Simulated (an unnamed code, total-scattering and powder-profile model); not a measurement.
## A powder scan of Li3Cr

Simulated profile: kinematic lines, pseudo-Voigt shape with a Gaussian part from the instrument and a Lorentzian part 0.9λ/(D cos θ) + 4ε tan θ from the sample; no absorption or asymmetry.

Set-up: Cu Kα1+Kα2 X-rays, λ = 1.5406 Å (Kα1); 5° to 85° in steps of 0.02°; instrument width H² = U tan²θ + V tan θ + W with U = 0.0233, V = -0.00519, W = 0.00689 deg²; strongest peak 30000 counts, Poisson noise, background 1 % of it at low angle. The phase is pure Li3Cr. A made-up structure: cell and coordinates come from a PBEsol relaxation of a made-up starting structure. Peaks picked from the smoothed scan:

| 2θ (°) | height | FWHM (°) |
| --- | --- | --- |
| 9.025 | 100.0 | 0.152 |
| 18.107 | 17.6 | 0.178 |
| 27.305 | 4.6 | 0.212 |
| 36.695 | 3.8 | 0.249 |
| 40.709 | 5.0 | 0.249 |
| 41.792 | 7.1 | 0.265 |
| 44.906 | 9.4 | 0.290 |
| 46.299 | 1.1 | 0.276 |
| 49.715 | 3.7 | 0.319 |
| 55.960 | 2.6 | 0.361 |
| 63.337 | 1.0 | 0.430 |
| 71.755 | 1.2 | 0.458 |
| 74.078 | 0.8 | 0.381 |

Picked widths are read at half the prominence, so those of peaks with close neighbours or at the end of the range are artefacts. Each line has a Kα2 partner, which isn't picked apart here.

**Task.** Index the well-separated peaks and refine the cell.

On hexagonal axes (1/d² = 4(h² + hk + k²)/(3a²) + l²/c²) the peaks free of neighbours at other d are 9.025° = 001, 18.107° = 002, 27.305° = 003, 36.695° = 004, 40.709° = 100, 41.792° = 101, 44.906° = 102, 49.715° = 103, 63.337° = 105, 71.755° = 106. Least squares on the picked positions gives a = 2.5569 Å, c = 9.7943 Å, r.m.s. 0.0135° in 2θ. The other picked peaks are weak, overlap or lie at the end of the range, and are left out of the fit. Where Kα1 and Kα2 aren't resolved the maximum lies above the Kα1 position, which biases the cell low.

The simulation used a = 2.5579 Å, c = 9.7983 Å in P-6m2, with crystallites of 100 nm and microstrain 0.001; 20 lines above 0.2 % of the strongest lie in the range and 13 maxima were picked. The fitted edges miss the true ones by up to 0.0040 Å.

In the true structure no condition holds for general hkl: the lattice is primitive. The space group sets no further condition on zones or rows. Absences alone leave P3, P-3, P312, P321, P3m1, P31m, P-31m, P-3m1, P6, P-6, P6/m, P622, P6mm, P-6m2, P-62m and P6/mmm; intensities must choose among them.

Cost of the run (unnamed code, cell relaxation, PBEsol, spin-polarised, Li3Cr, 4 atoms, k-mesh 11×11×3, cutoff 420 eV): 46 s of wall time on 4 threads of Intel Xeon Platinum 8259CL at 2.50GHz (Skylake/Cascade Lake), shared host.

[A formula made up here can match a known compound.]
